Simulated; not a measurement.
Entries from a set of simulations; values are calculated unless marked as measured.

## Stack of Cl-SiC-Cl chair under W2CO2 MXene, upper layer turned by 180° in a perpendicular field

The cell holds 9 atoms: 2 Cl, 2 C, 1 Si, 2 O and 2 W. Cell: a = 3.147 Å, b = 3.147 Å, c = 29.661 Å, α = 90.0°, β = 90.0°, γ = 120.0°. Regions: layer 1: Cl-SiC-Cl chair, 4 atoms (2 Cl, 1 C and 1 Si); layer 2: W2CO2 MXene, 5 atoms (2 O, 2 W and 1 C). Vacuum lies along c.

```xyz
9
Lattice="3.1466 0.0000 0.0000 -1.5733 2.7250 0.0000 0.0000 0.0000 29.6615" Properties=species:S:1:pos:R:3
Cl    1.5733    0.9083    9.0000
C     1.5733    0.9083   10.8200
Si    0.0000    1.8167   11.3940
Cl    0.0000    1.8167   13.4240
O     0.0000    0.0000   16.2419
W     1.5733    0.9083   17.3624
C     0.0000    1.8167   18.4520
W     0.0000    0.0000   19.5441
O     1.5733    0.9083   20.6615
```

```yaml
method: plane-wave DFT, PBE-D3(BJ), built-in PAW (and 5 further levels or steps)
program: unnamed code
settings_of_one_run: cutoff 420 eV, 18×18×1 k-mesh, smearing width 0.02585 eV, 2 layers, stack of Cl-SiC-Cl chair under W2CO2 MXene, upper layer turned by 180°
cost: 13 runs, 21 min in all on 4 threads of Arm Neoverse N1, shared host (the runs of this entry)
notes: The program’s warnings: xc potential rough in thin density. There is no gap over 0.03 eV, with or without the field. The main runs have no spin polarisation; a magnetic state could lie lower and would change these results. The field series itself is without spin-orbit coupling. The MXene’s terminations sit over the metal atoms of its far layer; the site over carbon or nitrogen, which some compounds prefer, was not run.
gap_without_field: none
work_function_upper_face: 5.90 eV
step_between_the_vacuum_levels: 0.837 eV
equivalent_conductor_thickness_atoms_held: 12.8 Å
equivalent_conductor_thickness_atoms_relaxed: 13.0 Å
largest_split_over_2k_that_stays_linear_in_k_at_0p2_v_a: 0.0275 eV Å
```

The induced dipole equals that of a perfect conductor 12.84 Å thick, while the outer atoms lie 11.66 Å apart. The two faces differ: the vacuum level above lies 0.84 eV higher than the one below.

[Logs are printed without paths, hosts, clocks, repeated set-up lines and the standing remarks that a program may print on its own settings, such as how far it seeks lower states.]

[Hosts, paths, dates, database ids (printed as entryN), source tags and the programs' standing remarks are cut or masked in the printed files.]

[Maps of the electrostatic potential energy from the program leave out the sawtooth potential of an applied field or a dipole correction, so their vacuum need not be flat; planar profiles and work functions include it.]
